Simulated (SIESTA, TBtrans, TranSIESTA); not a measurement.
## Transport through 4 layers of CaO(001) between Ta(100) leads (relaxed at zero bias, lead layers held)

Aim: how much does the transmission of 4 layers of CaO(001) between Ta(100) leads (relaxed at zero bias, lead layers held) hang on the level of theory, and what does each level cost? The current runs along the third cell vector; the first and last atoms are layers of the leads.

Program: SIESTA 5.4.2, TranSIESTA 5.4.2 and TBtrans 5.4.2. Level of theory: PBE, numerical atomic orbitals (DZP), PseudoDojo norm-conserving files converted to PSML; other levels are named step by step, in the first sound run; inputs show where later runs differ. Results are calculated unless marked as measured.

**1. The structure**

The cell holds 20 atoms: 12 Ta, 4 O and 4 Ca. Its edges and angles: a = 3.320 Å, b = 3.320 Å, c = 29.980 Å, α = 90.0°, β = 90.0°, γ = 90.0°. Regions: left electrode layer, 4 atoms (4 Ta); scattering region, 12 atoms (4 Ta, 4 O and 4 Ca); right electrode layer, 4 atoms (4 Ta). The structure's axis is c.

**2. Relaxation with the leads held**

The cell was put together by a script, and a conductance hangs on how the channel binds, so the channel relaxes first, in a cell of fixed length. The input lists the atoms that are held; the electrode layers are among them, since they must match the electrode run.

The input, RELAX.fdf:

```
SystemLabel RELAX
NumberOfAtoms 20
NumberOfSpecies 3
%block ChemicalSpeciesLabel
  1 73 Ta
  2 8 O
  3 20 Ca
%endblock ChemicalSpeciesLabel
LatticeConstant 1.0 Ang
%block LatticeVectors
  3.320000 0.000000 0.000000
  0.000000 3.320000 0.000000
  0.000000 0.000000 29.980000
%endblock LatticeVectors
AtomicCoordinatesFormat Ang
%block AtomicCoordinatesAndAtomicSpecies
  0.000000 0.000000 0.830000 1
  1.660000 1.660000 2.490000 1
  0.000000 0.000000 4.150000 1
  1.660000 1.660000 5.810000 1
  0.000000 0.000000 7.470000 1
  1.660000 1.660000 9.130000 1
  1.660000 1.660000 11.330000 2
  0.000000 0.000000 11.330000 3
  0.000000 0.000000 13.770000 2
  1.660000 1.660000 13.770000 3
  1.660000 1.660000 16.210000 2
  0.000000 0.000000 16.210000 3
  0.000000 0.000000 18.650000 2
  1.660000 1.660000 18.650000 3
  0.000000 0.000000 20.850000 1
  1.660000 1.660000 22.510000 1
  0.000000 0.000000 24.170000 1
  1.660000 1.660000 25.830000 1
  0.000000 0.000000 27.490000 1
  1.660000 1.660000 29.150000 1
%endblock AtomicCoordinatesAndAtomicSpecies
XC.Functional GGA
XC.Authors PBE
PAO.BasisSize DZP
PAO.EnergyShift 0.01 Ry
PAO.SplitNorm 0.15
Mesh.Cutoff 250 Ry
ElectronicTemperature 800 K
Spin non-polarized
MaxSCFIterations 70
SCF.MustConverge true
SCF.DM.Tolerance 0.001
SCF.H.Tolerance 0.01 eV
SCF.Mixer.Method Pulay
SCF.Mixer.Weight 0.05
SCF.Mixer.History 10
WriteMullikenPop 1
%block kgrid.MonkhorstPack
  6 0 0 0.0
  0 6 0 0.0
  0 0 2 0.0
%endblock kgrid.MonkhorstPack
Diag.ParallelOverK true
MD.TypeOfRun Broyden
MD.Steps 16
MD.MaxForceTol 0.08 eV/Ang
MD.MaxDispl 0.15 Ang
Geometry.Must.Converge false
WriteForces true
WriteMDXmol true
%block Geometry.Constraints
  atom [1 -- 4]
  atom [17 -- 20]
%endblock Geometry.Constraints
```

The run is started by

```sh
> OMP_NUM_THREADS=1 mpirun -n 4 siesta RELAX.fdf > relax.out
```

Output:

```text
[set-up: chosen lines alone; mixer, timer, moment and ruler lines and repeats of a warning are left out throughout]
                           *  WELCOME TO SIESTA  *
reinit: Reading from file RELAX.fdf
reinit: System Label: RELAX
Semicore shell(s) with  8 electrons included in the valence for Ta
Semicore shell(s) with  8 electrons included in the valence for Ca
%block PAO.Basis                 # Define Basis set
# WARNING: This information might be incomplete!
Ta                    5                    # Species label, number of l-shells
 n=5   0   1                         # n, l, Nzeta
   2.856
   1.000
 n=6   0   2                         # n, l, Nzeta
   6.776      5.012
   1.000      1.000
 n=5   1   1                         # n, l, Nzeta
   3.407
   1.000
 n=6   1   1                         # n, l, Nzeta
   6.776
   1.000
 n=5   2   2                         # n, l, Nzeta
   6.057      4.231
   1.000      1.000
O                     2                    # Species label, number of l-shells
 n=2   0   2                         # n, l, Nzeta
   3.532      2.299
   1.000      1.000
 n=2   1   2 P   1                   # n, l, Nzeta, Polarization, NzetaPol
   4.300      2.782
   1.000      1.000
Ca                    4                    # Species label, number of l-shells
 n=3   0   1                         # n, l, Nzeta
   3.189
   1.000
 n=4   0   2                         # n, l, Nzeta
   8.412      6.393
   1.000      1.000
 n=3   1   1                         # n, l, Nzeta
   3.626
   1.000
 n=4   1   1                         # n, l, Nzeta
   8.412
   1.000
%endblock PAO.Basis
siesta: System type = bulk
initatomlists: Number of atoms, orbitals, and projectors:     20   316   508
redata: Spin configuration                          = none
redata: Mesh Cutoff                                 =   250.0000 Ry
redata: Max. number of SCF Iter                     =       70
Total number of electrons:   220.000000
siesta: k-grid: Number of k-points = 46
  [ 1 -- 4 ]
  [ 17 -- 20 ]
                        Begin Broyden opt. move =      0
Attempting to read DM from file... Failed...
InitMesh: MESH = 32 x 32 x 288 = 294912
InitMesh: Mesh cutoff (required, used) =   250.000   255.049 Ry
[...]
iscf     Eharris(eV)        E_KS(eV)     FreeEng(eV)     dDmax    Ef(eV) dHmax(eV)
   scf:    1   -27136.931003   -27229.686966   -27229.899905  1.424394 -2.781756 25.439673
   scf:    2   -25193.156655   -26615.635626   -26615.900470  1.176249 -2.656261196.648833
   scf:    3   -27431.309851   -27222.064600   -27222.372655  0.865511 -2.857314 46.110638
   scf:    4   -27254.781238   -27240.805829   -27241.132406  0.098885 -3.097636 30.917805
   scf:    5   -27260.569619   -27251.861658   -27252.175553  0.092643 -3.186057 21.613127
   scf:    6   -27230.347225   -27255.081642   -27255.331214  0.199565 -3.407425 19.678081
   scf:    7   -27245.848506   -27260.407158   -27260.711581  0.128123 -3.409414 13.849776
   scf:    8   -27209.277134   -27249.923536   -27250.156197  0.158194 -3.314237 26.901588
   scf:    9   -27254.638696   -27252.450110   -27252.683893  0.019271 -3.297154 24.858034
   scf:   10   -27260.223219   -27256.640949   -27256.882548  0.026632 -3.288383 19.695158
   scf:   11   -27265.441557   -27261.745878   -27262.003969  0.031009 -3.310601 10.989462
   scf:   12   -27264.305268   -27264.183825   -27264.461858  0.037890 -3.438210  1.121404
[... 211 or more further cycles, with the geometry moves between them ...]
   scf:    6   -27268.202069   -27263.572568   -27263.778370  0.041371 -3.610254  8.849678
   scf:    7   -27264.440744   -27264.030441   -27264.237873  0.008001 -3.607788  7.368579
   scf:    8   -27265.197392   -27264.709722   -27264.920135  0.013411 -3.605081  4.167900
   scf:    9   -27264.507972   -27264.612420   -27264.822786  0.002033 -3.600508  4.800342
   scf:   10   -27265.038451   -27264.854300   -27265.064790  0.005749 -3.623413  3.058629
   scf:   11   -27264.953069   -27264.906143   -27265.117254  0.002711 -3.627498  2.644320
   scf:   12   -27265.048653   -27264.988257   -27265.200494  0.005356 -3.640451  1.679903
   scf:   13   -27265.046795   -27265.034903   -27265.248207  0.005154 -3.654596  0.313088
   scf:   14   -27265.037035   -27265.036647   -27265.249614  0.001232 -3.655928  0.202426
   scf:   15   -27265.036504   -27265.037115   -27265.250362  0.000953 -3.655310  0.037726
   scf:   16   -27265.037238   -27265.037207   -27265.250382  0.000248 -3.655489  0.017971
   scf:   17   -27265.037169   -27265.037191   -27265.250391  0.000204 -3.655736  0.002559
SCF Convergence by DM+H criterion
max |DM_out - DM_in|         :     0.0002038644
max |H_out - H_in|      (eV) :     0.0025589227
SCF cycle converged after 17 iterations
[...]
siesta: E_KS(eV) =           -27265.0372
[...]
Max    0.045696    constrained
[...]
outcoor: Relaxed atomic coordinates (Ang):
[...]
siesta: Final energy (eV):
siesta:  Band Struct. =   -6182.707828
siesta:       Kinetic =    8251.978449
siesta:       Hartree =    5901.643194
siesta:         Edftu =       0.000000
siesta:       Eso     =       0.000000
siesta:    Ext. field =       0.000000
siesta:         Exch. =   -5677.397176
siesta:         Corr. =    -416.076893
siesta:     Bulk bias =       0.000000
siesta:   Exch.-corr. =   -6093.474069
siesta:  Ion-electron =  -21634.679115
siesta:       Ion-ion =  -13690.505649
siesta:       Ekinion =       0.000000
siesta: D3 dispersion =       0.000000
siesta:         Total =  -27265.037191
siesta:         Fermi =      -3.655736
siesta: Atomic forces (eV/Ang):
siesta:      1    0.000000   -0.000000    0.126756
siesta:      2   -0.000000    0.000000    0.158221
siesta:      3   -0.000000    0.000000   -0.356089
siesta:      4    0.000000   -0.000000   -0.083672
siesta:      5   -0.000000    0.000000    0.016499
siesta:      6   -0.000001    0.000000    0.023744
siesta:      7    0.000001   -0.000000    0.020249
siesta:      8   -0.000001   -0.000000   -0.045696
siesta:      9    0.000002    0.000001   -0.002870
siesta:     10   -0.000002   -0.000002    0.012533
siesta:     11   -0.000001    0.000000    0.003852
siesta:     12    0.000001    0.000000   -0.014324
siesta:     13    0.000001    0.000000   -0.019608
siesta:     14   -0.000000   -0.000000    0.044500
siesta:     15    0.000000    0.000000   -0.019376
siesta:     16    0.000000   -0.000000   -0.018925
siesta:     17   -0.000000   -0.000000    0.083048
siesta:     18    0.000000    0.000000    0.356099
siesta:     19    0.000000   -0.000000   -0.158143
siesta:     20   -0.000000   -0.000000   -0.126852
siesta: ----------------------------------------
siesta:    Tot    0.000001   -0.000000   -0.000055
[...]
WARNING: BASIS_ENTHALPY and BASIS_HARRIS_ENTHALPY files are deprecated. They will be removed in future releases.
[...]
Mulliken Atomic Populations:
Atom #   charge [q] valence [e]  Species
     1    -0.000772   13.000772  Ta
     2     0.001603   12.998397  Ta
     3    -0.013685   13.013685  Ta
     4     0.030647   12.969353  Ta
     5    -0.105315   13.105315  Ta
     6     0.008488   12.991512  Ta
     7    -0.892933    6.892933  O
     8     0.928168    9.071832  Ca
     9    -1.023292    7.023292  O
    10     1.067177    8.932823  Ca
    11    -1.023313    7.023313  O
    12     1.067216    8.932784  Ca
    13    -0.892994    6.892994  O
    14     0.928182    9.071818  Ca
    15     0.008196   12.991804  Ta
    16    -0.105166   13.105166  Ta
    17     0.030634   12.969366  Ta
    18    -0.013691   13.013691  Ta
    19     0.001610   12.998390  Ta
    20    -0.000761   13.000761  Ta
--------------------
 Total    -0.000000
[...]
Job completed
Job completed
```

Run time: 10 min. Hardware: 4 MPI ranks of Arm Neoverse V1, shared host; peak memory 1.1 GiB.

The steps of the relaxation:

```
step  energy less that of the first step (eV)
   1                                   0.0000
   2                                  -0.3594
   3                                  -0.7052
   4                                  -0.7101
   5                                  -0.7568
   6                                  -0.7590
   7                                  -0.8182
   8                                  -0.7620
   9                                  -0.7428
  10                                  -0.8245
```

The atoms that moved most (Å):

```
atom     dx     dy      dz  length
 Ta6  0.000  0.000  -0.249   0.249
Ta15  0.000  0.000   0.249   0.249
Ca14  0.000  0.000   0.157   0.157
 Ca8  0.000  0.000  -0.157   0.157
  O7  0.000  0.000  -0.105   0.105
 O13  0.000  0.000   0.105   0.105
  O9  0.000  0.000  -0.045   0.045
 O11  0.000  0.000   0.045   0.045
```

The relaxed structure:

```xyz
20
Lattice="3.3200 0.0000 0.0000 0.0000 3.3200 0.0000 0.0000 0.0000 29.9800" Properties=species:S:1:pos:R:3 pbc="T T T"
Ta    0.0000    0.0000    0.8300
Ta    1.6600    1.6600    2.4900
Ta    0.0000    0.0000    4.1500
Ta    1.6600    1.6600    5.8100
Ta    0.0000    0.0000    7.4896
Ta    1.6600    1.6600    8.8807
O     1.6600    1.6600   11.2249
Ca    0.0000    0.0000   11.1727
O     0.0000    0.0000   13.7250
Ca    1.6600    1.6600   13.7293
O     1.6600    1.6600   16.2549
Ca    0.0000    0.0000   16.2509
O     0.0000    0.0000   18.7549
Ca    1.6600    1.6600   18.8074
Ta    0.0000    0.0000   21.0991
Ta    1.6600    1.6600   22.4905
Ta    0.0000    0.0000   24.1700
Ta    1.6600    1.6600   25.8300
Ta    0.0000    0.0000   27.4900
Ta    1.6600    1.6600   29.1500
```

This step gave:

- free energy: -27265.2504 eV
- Fermi energy: -3.656 eV
- orbitals: 316
- largest force component on a free atom: 0.04570 eV/Å
- geometry steps: 11

The path lists 10 of the run's 11 geometries; the energy of the last one is missing from the table. From the first geometry to the last the energy changes by -0.826 eV.

**3. The electrode**

This step: PBE, numerical atomic orbitals (DZP), PseudoDojo norm-conserving files converted to PSML; periodic bulk run (SIESTA 5.4.2).

System of this step: principal layer of the lead. The structure is cubic, space group Im-3m (No. 229). The conventional cell has a = 3.320 Å, b = 3.320 Å, c = 3.320 Å, α = 90.00°, β = 90.00°, γ = 90.00°. Ta has 8 Ta at 2.88 Å nearest.

The half-infinite leads enter through self-energies, which come from the Hamiltonian of one bulk principal layer. This run also gives the lead's Fermi level, to which the junction is matched.

The input, ELEC.fdf:

```
SystemLabel ELEC
NumberOfAtoms 4
NumberOfSpecies 3
%block ChemicalSpeciesLabel
  1 73 Ta
  2 8 O
  3 20 Ca
%endblock ChemicalSpeciesLabel
LatticeConstant 1.0 Ang
%block LatticeVectors
  3.320000 0.000000 0.000000
  0.000000 3.320000 0.000000
  0.000000 0.000000 6.640000
%endblock LatticeVectors
AtomicCoordinatesFormat Ang
%block AtomicCoordinatesAndAtomicSpecies
  0.000000 0.000000 0.830000 1
  1.660000 1.660000 2.490000 1
  0.000000 0.000000 4.150000 1
  1.660000 1.660000 5.810000 1
%endblock AtomicCoordinatesAndAtomicSpecies
XC.Functional GGA
XC.Authors PBE
PAO.BasisSize DZP
PAO.EnergyShift 0.01 Ry
PAO.SplitNorm 0.15
Mesh.Cutoff 300 Ry
ElectronicTemperature 300 K
Spin non-polarized
MaxSCFIterations 200
SCF.MustConverge true
SCF.DM.Tolerance 0.0001
SCF.H.Tolerance 0.001 eV
SCF.Mixer.Method Pulay
SCF.Mixer.Weight 0.05
SCF.Mixer.History 10
WriteMullikenPop 1
%block kgrid.MonkhorstPack
  8 0 0 0.0
  0 8 0 0.0
  0 0 14 0.0
%endblock kgrid.MonkhorstPack
Diag.ParallelOverK true
TS.HS.Save true
TS.DE.Save true
```

The run is started by

```sh
> OMP_NUM_THREADS=1 mpirun -n 4 siesta ELEC.fdf > dzp.lead.out
```

Output:

```text
[set-up: chosen lines alone; mixer, timer, moment and ruler lines and repeats of a warning are left out throughout]
                           *  WELCOME TO SIESTA  *
reinit: Reading from file ELEC.fdf
reinit: System Label: ELEC
Semicore shell(s) with  8 electrons included in the valence for Ta
Semicore shell(s) with  8 electrons included in the valence for Ca
%block PAO.Basis                 # Define Basis set
# WARNING: This information might be incomplete!
Ta                    5                    # Species label, number of l-shells
 n=5   0   1                         # n, l, Nzeta
   2.856
   1.000
 n=6   0   2                         # n, l, Nzeta
   6.776      5.012
   1.000      1.000
 n=5   1   1                         # n, l, Nzeta
   3.407
   1.000
 n=6   1   1                         # n, l, Nzeta
   6.776
   1.000
 n=5   2   2                         # n, l, Nzeta
   6.057      4.231
   1.000      1.000
O                     2                    # Species label, number of l-shells
 n=2   0   2                         # n, l, Nzeta
   3.532      2.299
   1.000      1.000
 n=2   1   2 P   1                   # n, l, Nzeta, Polarization, NzetaPol
   4.300      2.782
   1.000      1.000
Ca                    4                    # Species label, number of l-shells
 n=3   0   1                         # n, l, Nzeta
   3.189
   1.000
 n=4   0   2                         # n, l, Nzeta
   8.412      6.393
   1.000      1.000
 n=3   1   1                         # n, l, Nzeta
   3.626
   1.000
 n=4   1   1                         # n, l, Nzeta
   8.412
   1.000
%endblock PAO.Basis
siesta: System type = bulk
initatomlists: Number of atoms, orbitals, and projectors:      4    76   128
redata: Spin configuration                          = none
redata: Mesh Cutoff                                 =   300.0000 Ry
redata: Max. number of SCF Iter                     =      200
Total number of electrons:    52.000000
siesta: k-grid: Number of k-points = 488
Attempting to read DM from file... Failed...
InitMesh: MESH = 36 x 36 x 72 = 93312
InitMesh: Mesh cutoff (required, used) =   300.000   324.961 Ry
[...]
iscf     Eharris(eV)        E_KS(eV)     FreeEng(eV)     dDmax    Ef(eV) dHmax(eV)
   scf:    1    -7079.882229    -7080.986430    -7080.995951  0.721360 -2.813639  5.249567
   scf:    2    -7081.614792    -7081.302763    -7081.312344  0.018899 -2.862036  4.854755
   scf:    3    -7084.345432    -7083.163192    -7083.175221  0.196154 -3.539033  0.037239
   scf:    4    -7083.164395    -7083.163971    -7083.176014  0.003818 -3.524208  0.073413
   scf:    5    -7083.165109    -7083.164562    -7083.176631  0.010390 -3.538685  0.011110
   scf:    6    -7083.164573    -7083.164568    -7083.176637  0.000229 -3.539358  0.008370
   scf:    7    -7083.164569    -7083.164569    -7083.176640  0.001043 -3.542762  0.001549
mix: Pulay -- inversion failed, > SVD [rank/size] 3 / 6
   scf:    8    -7083.164570    -7083.164570    -7083.176641  0.000106 -3.542356  0.000254
   scf:    9    -7083.164570    -7083.164570    -7083.176641  0.000009 -3.542322  0.000135
SCF Convergence by DM+H criterion
max |DM_out - DM_in|         :     0.0000092798
max |H_out - H_in|      (eV) :     0.0001352086
SCF cycle converged after 9 iterations
[...]
siesta: E_KS(eV) =            -7083.1646
[...]
Max    0.000000    constrained
[...]
siesta: Final energy (eV):
siesta:  Band Struct. =   -1572.855929
siesta:       Kinetic =    1859.616721
siesta:       Hartree =     801.902644
siesta:         Edftu =       0.000000
siesta:       Eso     =       0.000000
siesta:    Ext. field =       0.000000
siesta:         Exch. =   -1497.572097
siesta:         Corr. =    -111.235603
siesta:     Bulk bias =       0.000000
siesta:   Exch.-corr. =   -1608.807700
siesta:  Ion-electron =   -3929.164748
siesta:       Ion-ion =   -4206.711487
siesta:       Ekinion =       0.000000
siesta: D3 dispersion =       0.000000
siesta:         Total =   -7083.164570
siesta:         Fermi =      -3.542322
[...]
WARNING: BASIS_ENTHALPY and BASIS_HARRIS_ENTHALPY files are deprecated. They will be removed in future releases.
[...]
Mulliken Atomic Populations:
Atom #   charge [q] valence [e]  Species
     1    -0.000000   13.000000  Ta
     2    -0.000000   13.000000  Ta
     3     0.000000   13.000000  Ta
     4     0.000000   13.000000  Ta
--------------------
 Total     0.000000
[...]
Job completed
Job completed
```

The job ended after 15 s (4 MPI ranks; peak memory 0.76 GiB).

This step gave:

| Property | Result |
| --- | --- |
| free energy | -7083.1766 eV |
| Fermi energy | -3.542 eV |
| orbitals | 76 |
| largest coupling past the next principal layer | 0 eV |

SIESTA lists orbital radii in bohr. The longest on the lead's atoms, 6.78 bohr, is 3.59 Å, so two such orbitals overlap up to 7.17 Å; the nearest atoms of layers two apart are 8.63 Å apart. The projectors of the pseudopotentials let the Hamiltonian reach a little farther than the overlap.

A principal layer may touch only the next one. The stored Hamiltonian has no element past the next layer.

(Continued in part 2 of 4.)

[Logs are printed without paths, hosts, clocks, repeated set-up lines and the standing remarks that a program may print on its own settings, such as how far it seeks lower states.]

[Hosts, paths, dates, database ids (printed as entryN), source tags and the programs' standing remarks are cut or masked in the printed files.]

[The hand estimate by Mott's formula is printed only where it lies within 25 % of the full integral.]
